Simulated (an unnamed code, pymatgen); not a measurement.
# Powder pattern of Cs2Os

Space group P6_3/mmc (no. 194), a = 5.9164 Å, c = 7.9755 Å.

```csv
site,atom,x,y,z
2c,Os,1/3,2/3,1/4
2a,Cs,0,0,1/2
2d,Cs,1/3,2/3,3/4
```

A made-up structure: cell and coordinates come from a PBE relaxation of a made-up starting structure.

Predict the lines for neutrons of λ = 1.909 Å, 5° to 75° (lines of intensity 2 or more), with isotropic B of 0.45 Å² (Os) and 0.46 Å² (Cs).

```
2θ (°)   d (Å)      I  hkl
21.473  5.1238    4.4  100
25.585  4.3108   18.8  101
27.697  3.9878   14.7  002
35.313  3.1470   88.3  102
37.648  2.9582  100.0  110
46.074  2.4391    6.2  201
47.375  2.3759   32.5  112
47.718  2.3598    5.9  103
52.570  2.1554   42.9  202
57.203  1.9939   15.8  004
60.954  1.8819    7.7  211
62.318  1.8447    3.7  203
66.449  1.7420   58.5  212
67.955  1.7079   36.1  300
70.522  1.6534   68.4  114
74.885  1.5700   15.5  302
```

The strongest lines are 110 at 37.65°, 102 at 35.31° and 114 at 70.52°. Calculated with pymatgen: kinematic powder neutron diffraction, constant wavelength, bound coherent scattering lengths of natural elements, Lorentz factor 1/(sin² θ cos θ), nuclear scattering alone.

Intensity goes as |F|² × multiplicity × Lorentz factor, with F = Σ b exp(−B s²) × Σ exp 2πi(hx + ky + lz) over the elements, s = sin θ/λ (b in fm):

| hkl | s (Å⁻¹) | Os: b·T × phase sum | Cs: b·T × phase sum | abs F | m | L | I |
| --- | --- | --- | --- | --- | --- | --- | --- |
| 110 | 0.169 | 10.56 × (2.00) | 5.35 × (4.00) | 42.5 | 6 | 10.1 | 100.0 |
| 002 | 0.125 | 10.62 × (-2.00) | 5.38 × (0.00) | 21.2 | 2 | 18.0 | 14.7 |
| 300 | 0.293 | 10.30 × (2.00) | 5.21 × (4.00) | 41.4 | 6 | 3.9 | 36.1 |

For 110, |F| is 100 % of what all atoms in phase would give; for 002 it is 50 %.

Wall times of the underlying runs (Cs2Os), all on 4 threads of Arm Neoverse V1, shared host:

| program | run | level | atoms | k-mesh | cutoff | wall time |
| --- | --- | --- | --- | --- | --- | --- |
| pymatgen | neutron powder pattern | – | – | – | – | 1.2 s |
| unnamed code | cell relaxation | PBE | 6 | 5×5×4 | 420 eV | 12 s |

[Logs are printed without paths, hosts, clocks, repeated set-up lines and the standing remarks that a program may print on its own settings, such as how far it seeks lower states.]

[A formula made up here can match a known compound.]
